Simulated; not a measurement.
# What other settings do to the phonons of HgSe (model cell, started as layered BN type), part 2 of 2

Wanted: the effect of changed and faulty phonon settings on HgSe (model cell, started as layered BN type).

DFT PBE, scalar-relativistic, plane waves, PAW; PAW set soft_1.

So far, highest frequency on the path or at a solved wavevector (cm⁻¹): step 3 (phonons on a q mesh) 194.

The structure was built from a prototype and need not be the compound's stable phase.

### Step 4. Test: field response on

The change under test: field response on. The response to a static field needs a gap. Against the base run the input also has no q mesh and a cap on SCF iterations.

Input file input.yaml:

```yaml
crystal:
  lattice:
    - [4.5841897123, 0.0, 0.0]
    - [-2.2920948562, 3.9700247466, 0.0]
    - [0.0, 0.0, 6.681726602]
  atoms:
    - { symbol: Hg, position: [0.3333333333, 0.6666666667, 0.25] }
    - { symbol: Hg, position: [0.6666666667, 0.3333333333, 0.75] }
    - { symbol: Se, position: [0.6666666667, 0.3333333333, 0.25] }
    - { symbol: Se, position: [0.3333333333, 0.6666666667, 0.75] }
kpoints:
  mp_grid: { grid: [12, 12, 6] }
hamiltonian:
  xc: pbe
  pseudopotentials: { kind: paw, paw: { folder: soft_1 } }
scf:
  occupations: { method: methfessel_paxton, width: 0.2 }
  max_iter: 50
output:
  eigenvalues: true
phonons:
  method: dfpt
  dielectric: true
  rigid_motions: translations
```

Run with:

```bash
> dft run input.yaml --threads 4 --pin off --max-ram 10240MiB --backend cpu --events-out ev --progress --plain --runs-dir out
```

Numbers of over 12 decimals in the logs are rounded to 6 here.

The program printed:

```text
Engine: dft, aarch64-unknown-linux-gnu
Pseudopotentials: kind: paw
Pseudopotential: Hg, paw, valence charge 20, recommended cutoff 420 eV (normal), soft_1/Hg.paw
Pseudopotential: Se, paw, valence charge 16, recommended cutoff 420 eV (normal), soft_1/Se.paw
Functional definition: PBE
  parameter kappa = 0.804
  parameter beta = 0.066725
  exchange = pbe_x(kappa = kappa, mu = beta*pi^2/3)
  correlation = pbe_c(beta = beta)
Crystal: 4 atoms, lattice volume = 121.603 Å³
Basis set: ecut = 420 eV, 2393 PW (Γ), exchange–correlation on 64×64×96 points (8 copies of the dense FFT grid, shifted against one another)
Bands: 44, of which v1, the nominal top of the filled ones, is band 36 counted from 1 (35 counted from 0)
Symmetry: 24 space group operations
k-points: 242 of 864 (irreducible under 2 space group operations, time reversal used)
Non-local potential: Hg, projectors of the file, l = 0: 3, l = 1: 2, l = 2: 2, l = 3: 1
Non-local potential: Se, projectors of the file, l = 0: 2, l = 1: 2, l = 2: 3, l = 3: 1
PAW form: soft (Blöchl's): semilocal exchange-correlation on the pseudo side does not see the compensation charge
PAW one-centre angular grid: Hg, 590 points (default); XC on 64 Gauss nodes
PAW one-centre angular grid: Se, 590 points (default); XC on 64 Gauss nodes
Initial density: superposition of atomic densities (chi_scale 0.1, normalization cell, long waves kept (reshape's long-wave potential 0.00 eV rms))
Initial wavefunctions: pseudopotential atomic-orbital guess
Functional: x = pbe(κ = 0.804, μ = 0.219515), c = pbe(β = 0.066725)
SCF iter   1: F=—  HF=-38570.013873 eV  |F-HF|=—  |Δ(HF+E_count)|=         —  Δρ=3.03e-2  dr2=8.57e-1  ethr=3.10e-3  ⟨swp⟩=6.9  Hψ=39616  notcnv=0
preconditioner: auto → LDOS  [metal: Δε(μ)=0.054 eV  Ē_g=11.038 eV  σ=0.200 eV  W_gap=0.23  n_scr=34 (ndim 8)  ℏωp=20.2 eV  f_vac=0.180  D(μ)=1.29/eV (n_scr^D=2)  β→1.0]
SCF iter   2: F=—  HF=-38569.841551 eV  |F-HF|=—  |Δ(HF+E_count)|=   1.72e-1  S|Δr|=    0.00e0  Δρ=1.67e-2  dr2=3.74e-1  ethr=1.19e-3  ⟨swp⟩=2.6  Hψ=22388  notcnv=0  defer=641
SCF iter   3: F=—  HF=-38569.712884 eV  |F-HF|=—  |Δ(HF+E_count)|=   1.29e-1  S|Δr|=    0.00e0  Δρ=2.27e-3  dr2=4.08e-3  ethr=5.19e-4  ⟨swp⟩=3.0  Hψ=22622  notcnv=0  defer=636
SCF iter   4: F=—  HF=-38569.712017 eV  |F-HF|=—  |Δ(HF+E_count)|=   8.67e-4  S|Δr|=    0.00e0  Δρ=4.03e-4  dr2=1.43e-4  ethr=5.67e-6  ⟨swp⟩=2.0  Hψ=18727  notcnv=0  defer=636
SCF iter   5: F=—  HF=-38569.712005 eV  |F-HF|=—  |Δ(HF+E_count)|=   1.25e-5  S|Δr|=    0.00e0  Δρ=8.52e-5  dr2=4.65e-6  ethr=1.99e-7  ⟨swp⟩=2.0  Hψ=16791  notcnv=0  defer=636
SCF iter   6: F=—  HF=-38569.712011 eV  |F-HF|=—  |Δ(HF+E_count)|=   5.88e-6  S|Δr|=    0.00e0  Δρ=3.29e-5  dr2=9.37e-7  ethr=6.46e-9  ⟨swp⟩=2.0  Hψ=17491  notcnv=0  defer=636
SCF iter   7: F=—  HF=-38569.712011 eV  |F-HF|=—  |Δ(HF+E_count)|=   9.27e-8  S|Δr|=    0.00e0  Δρ=7.95e-6  dr2=5.20e-8  ethr=1.30e-9  ⟨swp⟩=2.0  Hψ=18296  notcnv=0  defer=636
SCF iter   8: F=—  HF=-38569.712011 eV  |F-HF|=—  |Δ(HF+E_count)|=   9.45e-8  S|Δr|=    0.00e0  Δρ=1.23e-6  dr2=1.09e-9  ethr=7.23e-11  ⟨swp⟩=2.0  Hψ=16227  notcnv=0  defer=636
SCF iter   9: F=-38569.712011 eV  HF=-38569.712011 eV  |F-HF|=2.91e-11  |Δ(HF+E_count)|=   2.73e-9  S|Δr|=    0.00e0  Δρ=1.04e-7  dr2=5.97e-12  ethr=1.00e-12  ⟨swp⟩=12.3  Hψ=65333  notcnv=0
SCF 1 converged in 9 iterations: F = -38569.712011 eV  dr2 = 5.97e-12
[...]
Step failed. What follows is not a result of the run: it is the report of the last solve that finished, which converged after 9 SCF iterations.
Free energy (F): -38569.712011 eV
Harris-Foulkes:  -38569.712011 eV  (|F-HF|=2.91e-11)
Internal energy: -38569.722117 eV  (E = F + TS)
E sigma→0 (E₀):  -38569.714537 eV
Entropy (-TS):   0.010106 eV (2.526 meV/atom)
Fermi energy:    7.222458 eV
Step filling:    the computed levels leave a gap of 0.0381 eV = 0.2 smearing widths at the electron count; against every level under it full and every level over it empty, smearing changes F+E_penalty+E_count by +6.522 meV and its σ→0 estimate by +3.996 meV
--- Per-component energies (eV) ---
  E_band       = -1823.174618
  E_kinetic    = 1368.517399
  E_local      = -12315.756034  (includes V_loc(G=0)·N_el)
  E_nonlocal   = -541.902187
  E_hartree    = 5815.005419
  E_xc         = -588.560699
  E_vxc        = -676.739276  (∫ρ·V_xc dr)
  E_paw        = -24174.849690  (= ΣΔE_a)
  E_vpaw       = -1287.305592  (= ΣTr[D̂ρ^β])
  E_aug_tail   = 0.000202  (compensation charges beyond the density's cutoff)
  E_ewald      = -8132.176526
  E_smearing   = 0.010106  (= −TS)
  E_closure    = -0.000000  (closes the sum)
  Σ components = -38569.712011   (vs F -38569.712011, Δ=0.00e0)
--- Band table (eV; the first three rows and the last of 242) ---
  k-point 0: bands = [... 32 lower, 6.3482, 6.6476, 6.6476, 7.0619, 7.2352, 7.2352, 12.7072, 12.7072, ... 4 higher]
  k-point 1: bands = [... 32 lower, 6.4793, 6.6887, 6.6887, 7.1986, 7.1986, 7.5252, 12.7123, 12.7123, ... 4 higher]
  k-point 2: bands = [... 32 lower, 6.8001, 6.8001, 7.0461, 7.0958, 7.0958, 7.9626, 12.7695, 12.7695, ... 4 higher]
  k-point 241: bands = [... 32 lower, 4.9697, 4.9697, 7.0344, 7.0344, 10.6030, 10.6030, 11.2896, 11.2896, ... 4 higher]
End of that report.
Error: Γ-DFPT ε∞ and Z* are undefined for a ground state with partly filled bands, as here, since free carriers in a crystal screen a static homogeneous field. In a gapped crystal the cause is smearing tails, as with the default Fermi–Dirac width of 0.1 eV at gaps under some 2 eV. If the crystal has a gap, set `scf.occupations.method: fixed`, or, in a phonon run without `phonons.dynamical_quadrupoles`, leave `phonons [...]
```

Wall time 19 s (4 threads of Arm Neoverse V2, shared host); peak memory 1 GiB.

The run ended with an error after its SCF cycle had converged; no result of it is taken.

The fault put into the input: a field response asked of a metal.

### Step 5. Test: SCF threshold 1e-07 eV

The change under test: SCF threshold 1e-07 eV. Left out, the threshold of a response run is 1e-10 eV or tighter, since second derivatives need a tighter ground state than energies do; the typed value is looser. Against the base run the input also has a 2×2×2 q mesh.

input.yaml, the sections that differ from step 4:

```yaml
scf:
  occupations: { method: methfessel_paxton, width: 0.2 }
  convergence: { dr2_threshold: 1.0e-07 }
phonons:
  method: dfpt
  qmesh: [2, 2, 2]
  temperatures: { t_max: 1000, t_step: 50 }
  qpath:
    path:
      - [[0.0, 0.0, 0.0], [0.5, 0.0, 0.0], [0.33333333, 0.33333333, 0.0], [0.0, 0.0, 0.0], [0.0, 0.0, 0.5], [0.5, 0.0, 0.5], [0.33333333, 0.33333333, 0.5], [0.0, 0.0, 0.5]]
      - [[0.5, 0.0, 0.5], [0.5, 0.0, 0.0]]
      - [[0.33333333, 0.33333333, 0.5], [0.33333333, 0.33333333, 0.0]]
    npoints: 10
# crystal, kpoints, hamiltonian, output: as in step 4
```

The program printed:

```text
Warning: phonons: the dynamical matrix that this run interpolates holds no multipole term above the dipole-dipole one, and a site of this crystal is no centre of inversion, so its interpolated transverse optical and acoustic branches and sound speeds can stay off near Gamma, and the density of states and the thermodynamics with them. What a run solves at a wave vector of phonons.qpoints, Gamma apart, where the deck admits one, is free of this, and under fd what a larger phonons.supercell samples
Engine: dft, aarch64-unknown-linux-gnu
Pseudopotentials: kind: paw
Pseudopotential: Hg, paw, valence charge 20, recommended cutoff 420 eV (normal), soft_1/Hg.paw
Pseudopotential: Se, paw, valence charge 16, recommended cutoff 420 eV (normal), soft_1/Se.paw
Functional definition: PBE
  parameter kappa = 0.804
  parameter beta = 0.066725
  exchange = pbe_x(kappa = kappa, mu = beta*pi^2/3)
  correlation = pbe_c(beta = beta)
Crystal: 4 atoms, lattice volume = 121.603 Å³
Basis set: ecut = 420 eV, 2393 PW (Γ), exchange–correlation on 64×64×96 points (8 copies of the dense FFT grid, shifted against one another)
Bands: 44, of which v1, the nominal top of the filled ones, is band 36 counted from 1 (35 counted from 0)
Symmetry: 24 space group operations
k-points: 76 of 864
Non-local potential: Hg, projectors of the file, l = 0: 3, l = 1: 2, l = 2: 2, l = 3: 1
Non-local potential: Se, projectors of the file, l = 0: 2, l = 1: 2, l = 2: 3, l = 3: 1
PAW form: soft (Blöchl's): semilocal exchange-correlation on the pseudo side does not see the compensation charge
PAW one-centre angular grid: Hg, 590 points (default); XC on 64 Gauss nodes
PAW one-centre angular grid: Se, 590 points (default); XC on 64 Gauss nodes
Initial density: superposition of atomic densities (chi_scale 0.1, normalization cell, long waves kept (reshape's long-wave potential 0.00 eV rms))
Initial wavefunctions: pseudopotential atomic-orbital guess
Functional: x = pbe(κ = 0.804, μ = 0.219515), c = pbe(β = 0.066725)
SCF iter   1: F=—  HF=-38570.013914 eV  |F-HF|=—  |Δ(HF+E_count)|=         —  Δρ=3.03e-2  dr2=8.58e-1  ethr=3.10e-3  ⟨swp⟩=6.9  Hψ=12380  notcnv=0
preconditioner: auto → LDOS  [metal: Δε(μ)=0.054 eV  Ē_g=11.038 eV  σ=0.200 eV  W_gap=0.23  n_scr=34 (ndim 8)  ℏωp=20.2 eV  f_vac=0.180  D(μ)=1.29/eV (n_scr^D=2)  β→1.0]
SCF iter   2: F=—  HF=-38569.841613 eV  |F-HF|=—  |Δ(HF+E_count)|=   1.72e-1  S|Δr|=    0.00e0  Δρ=1.67e-2  dr2=3.74e-1  ethr=1.19e-3  ⟨swp⟩=2.6  Hψ=7026  notcnv=0  defer=201
SCF iter   3: F=—  HF=-38569.712877 eV  |F-HF|=—  |Δ(HF+E_count)|=   1.29e-1  S|Δr|=    0.00e0  Δρ=2.27e-3  dr2=4.09e-3  ethr=5.19e-4  ⟨swp⟩=3.0  Hψ=7095  notcnv=0  defer=198
SCF iter   4: F=—  HF=-38569.712013 eV  |F-HF|=—  |Δ(HF+E_count)|=   8.64e-4  S|Δr|=    0.00e0  Δρ=4.04e-4  dr2=1.44e-4  ethr=5.68e-6  ⟨swp⟩=2.0  Hψ=5885  notcnv=0  defer=198
SCF iter   5: F=—  HF=-38569.712003 eV  |F-HF|=—  |Δ(HF+E_count)|=   9.89e-6  S|Δr|=    0.00e0  Δρ=8.50e-5  dr2=4.59e-6  ethr=2.00e-7  ⟨swp⟩=2.0  Hψ=5277  notcnv=0  defer=198
SCF iter   6: F=—  HF=-38569.712011 eV  |F-HF|=—  |Δ(HF+E_count)|=   7.48e-6  S|Δr|=    0.00e0  Δρ=3.24e-5  dr2=9.04e-7  ethr=6.37e-9  ⟨swp⟩=2.0  Hψ=5483  notcnv=0  defer=198
SCF iter   7: F=-38569.712011 eV  HF=-38569.712011 eV  |F-HF|=7.00e-8  |Δ(HF+E_count)|=   1.08e-7  S|Δr|=    0.00e0  Δρ=7.91e-6  dr2=5.26e-8  ethr=1.39e-10  ⟨swp⟩=12.6  Hψ=27729  notcnv=0
SCF 1 converged in 7 iterations: F = -38569.712011 eV  dr2 = 5.26e-8
[...]
eigensolver tolerance schedule: the retry pair's looser diagonalisation over-reported the residual by 2753.17 of it (diagonalisation noise at 0.21 of the residual, at the tolerance the schedule requests for it); recorded, not acted on — ethr = c·dr2/N_el stays at c = 1.0e-1
[...]
SCF 2 converged in 3 iterations: F = -38569.712011 eV  dr2 = 1.62e-9
phonons: the bands overlap, so this run is a metal and interpolates without the dipole-dipole term. If the crystal is really an insulator or semiconductor, its LO-TO splitting is missing
NSCF: frozen V_eff on 76 k-points
NSCF: frozen V_eff on 172 k-points
DFPT response loops at q = (0, 0, 0) (fractional): preconditioner auto → none (partly filled bands, converged f_vac=0.189); β = 0.50; Broyden in place of MSR1
NSCF: frozen V_eff on 344 k-points
DFPT response loops at q = (0, 0, -0.5) (fractional): mixed as the last ones told, above
NSCF: frozen V_eff on 344 k-points
DFPT response loops at q = (0, -0.5, 0) (fractional): mixed as the last ones told, above
NSCF: frozen V_eff on 344 k-points
DFPT response loops at q = (0, -0.5, -0.5) (fractional): mixed as the last ones told, above
```

It took 7.4 min on 4 threads; peak memory 2.2 GiB.

The run was cut off at the time limit after its SCF cycle had converged; no result of it is taken.

The program's message: “Warning:”

### Step 6. Test: a typed displacement of 0.002 Å

The change under test: a typed displacement of 0.002 Å. A short step drowns in force noise and a long one picks up anharmonic terms. Against the base run the input also has finite displacements, to which this key belongs, in place of linear response, in the unit cell.

input.yaml, the sections that differ from step 5:

```yaml
scf:
  occupations: { method: methfessel_paxton, width: 0.2 }
phonons:
  method: fd
  supercell: [1, 1, 1]
  amplitude: 0.002
# crystal, kpoints, hamiltonian, output: as in step 5
```

The program printed:

```text
[...]
Crystal: 4 atoms, lattice volume = 121.603 Å³
Basis set: ecut = 420 eV, 2393 PW (Γ), exchange–correlation on 64×64×90 points (8 copies of the dense FFT grid, shifted against one another)
Bands: 44, of which v1, the nominal top of the filled ones, is band 36 counted from 1 (35 counted from 0)
Symmetry: 24 space group operations
k-points: 76 of 864
[...]
SCF iter   1: F=—  HF=-38570.013911 eV  |F-HF|=—  |Δ(HF+E_count)|=         —  Δρ=3.03e-2  dr2=8.58e-1  ethr=3.10e-3  ⟨swp⟩=6.9  Hψ=12380  notcnv=0
[...]
SCF iter   9: F=-38569.712011 eV  HF=-38569.712011 eV  |F-HF|=2.18e-11  |Δ(HF+E_count)|=   2.82e-9  S|Δr|=    0.00e0  Δρ=1.07e-7  dr2=6.34e-12  ethr=1.00e-12  ⟨swp⟩=9.3  Hψ=17907  notcnv=0
SCF 1 converged in 9 iterations: F = -38569.712011 eV  dr2 = 6.34e-12
[...]
Symmetry: 2 space group operations
k-points: 242 of 864 (time reversal used)
[...]
SCF iter   7: F=-38569.712006 eV  HF=-38569.712006 eV  |F-HF|=1.46e-11  |Δ(HF+E_count)|=    0.00e0  S|Δr|=    0.00e0  Δρ=3.78e-8  dr2=8.73e-13  ethr=1.00e-12  ⟨swp⟩=5.0  Hψ=45527  notcnv=0
SCF 2 converged in 7 iterations: F = -38569.712006 eV  dr2 = 8.73e-13
[...]
SCF iter   5: F=-38569.712006 eV  HF=-38569.712006 eV  |F-HF|=7.28e-12  |Δ(HF+E_count)|=  7.28e-12  S|Δr|=    0.00e0  Δρ=1.72e-8  dr2=1.13e-12  ethr=1.00e-12  ⟨swp⟩=5.0  Hψ=40200  notcnv=0
SCF 3 converged in 5 iterations: F = -38569.712006 eV  dr2 = 1.13e-12
[...]
SCF iter   8: F=-38569.712006 eV  HF=-38569.712006 eV  |F-HF|=0.00e0  |Δ(HF+E_count)|=  7.28e-12  S|Δr|=    0.00e0  Δρ=1.65e-8  dr2=1.94e-13  ethr=1.00e-12  ⟨swp⟩=5.0  Hψ=41217  notcnv=0
SCF 4 converged in 8 iterations: F = -38569.712006 eV  dr2 = 1.94e-13
[...]
SCF iter   5: F=-38569.712006 eV  HF=-38569.712006 eV  |F-HF|=7.28e-12  |Δ(HF+E_count)|=    0.00e0  S|Δr|=    0.00e0  Δρ=1.76e-8  dr2=1.01e-12  ethr=1.00e-12  ⟨swp⟩=5.0  Hψ=40320  notcnv=0
SCF 5 converged in 5 iterations: F = -38569.712006 eV  dr2 = 1.01e-12
SCF converged after 9 iterations
[...]
Free energy (F): -38569.712011 eV
[...]
Internal energy: -38569.722117 eV  (E = F + TS)
E sigma→0 (E₀):  -38569.714537 eV
Entropy (-TS):   0.010106 eV (2.526 meV/atom)
Fermi energy:    7.222458 eV
[...]
--- Band table (eV; the first three rows and the last of 76) ---
  k-point 0: bands = [... 32 lower, 6.3482, 6.6476, 6.6476, 7.0619, 7.2352, 7.2352, 12.7072, 12.7072, ... 4 higher]
  k-point 1: bands = [... 32 lower, 6.4793, 6.6887, 6.6887, 7.1986, 7.1986, 7.5252, 12.7123, 12.7123, ... 4 higher]
  k-point 2: bands = [... 32 lower, 6.8001, 6.8001, 7.0461, 7.0958, 7.0958, 7.9626, 12.7695, 12.7695, ... 4 higher]
  k-point 75: bands = [... 32 lower, 4.5659, 4.5659, 7.1605, 7.1605, 11.0698, 11.0698, 11.1962, 11.1962, ... 4 higher]
--- Phonons: 4 displaced members + reference (amplitude 0.002 Å, Σ member SCF iterations 25) ---
  symmetry images taken by strict's conditions (phonons.symmetry_images: auto; settled by no image being taken that strict refuses)
  ASR residual: 4.327e-5 → 0.000e0 eV/Å²; symmetrization residual: 1.887e-5 eV/Å²
  largest component of a force at the reference: 1.5e-16 eV/Å
  ASR residual per site (eV/Å²): 4.33e-5 4.33e-5 3.01e-5 3.01e-5
[...]
```

The job ended after 88 s (4 threads; peak memory 1.2 GiB).

This step gave:

| Property | Result |
| --- | --- |
| sum-rule residual before enforcement | 4.33e-5 eV/Å² |

Patterns of degenerate modes are one choice out of their space. Modes at Γ, with each element's share of the kinetic energy (negative means imaginary):

| mode | frequency (cm⁻¹) | symmetry | Hg % | Se % |
| --- | --- | --- | --- | --- |
| 1 | -86.3 | A2u | 28 | 72 |
| 2 | -25.1 | B1g | 76 | 24 |
| 3 | 0.0 | acoustic | 72 | 28 |
| 4 | 0.0 | acoustic | 72 | 28 |
| 5 | 0.0 | acoustic | 72 | 28 |
| 6 | 29.5 | E2g | 75 | 25 |
| 7 | 29.5 | E2g | 75 | 25 |
| 8 | 41.6 | B1g | 24 | 76 |
| 9 | 135.9 | E1u | 28 | 72 |
| 10 | 135.9 | E1u | 28 | 72 |
| 11 | 137.7 | E2g | 25 | 75 |
| 12 | 137.7 | E2g | 25 | 75 |

With finite displacements and a typed displacement of 0.002 Å in place of linear response, the modes at Γ move by less than 0.1 cm⁻¹.

### Step 7. Summary of results

| Property | Result |
| --- | --- |
| highest optical mode at the zone centre (no LO-TO term), base | 138 cm⁻¹ |
| lowest optical zone-centre mode, base | -86.3 cm⁻¹ |
| highest optical mode at the zone centre (no LO-TO term), a typed displacement of 0.002 Å | 138 cm⁻¹ |
| lowest optical zone-centre mode, a typed displacement of 0.002 Å | -86.3 cm⁻¹ |

What this shows: With field response on the run ended with an error: a field response asked of a metal. With SCF threshold 1e-07 eV the run was stopped at its time limit after 444 s, which says nothing on the setting. With finite displacements and a typed displacement of 0.002 Å in place of linear response, the modes at Γ move by less than 0.1 cm⁻¹. The base run itself has imaginary modes: it ran to its end, but the structure is not a minimum. With no gap, or one that is small against the smearing, the frequencies hang on the k mesh and the smearing, most of all near Kohn anomalies. A semilocal functional can close a gap that the real compound would have, so the metallic treatment may be an artefact of the level. Spin-orbit coupling is left out, which can matter for the heavy elements here. The starting cell was built on a prototype and not taken from a measurement, so the phase need not exist. These are harmonic frequencies at zero temperature: anharmonic shifts, linewidths and thermal expansion are left out.

[Logs are printed without paths, hosts, clocks, repeated set-up lines and the standing remarks that a program may print on its own settings, such as how far it seeks lower states.]

[Hosts, paths, dates, database ids (printed as entryN), source tags and the programs' standing remarks are cut or masked in the printed files.]
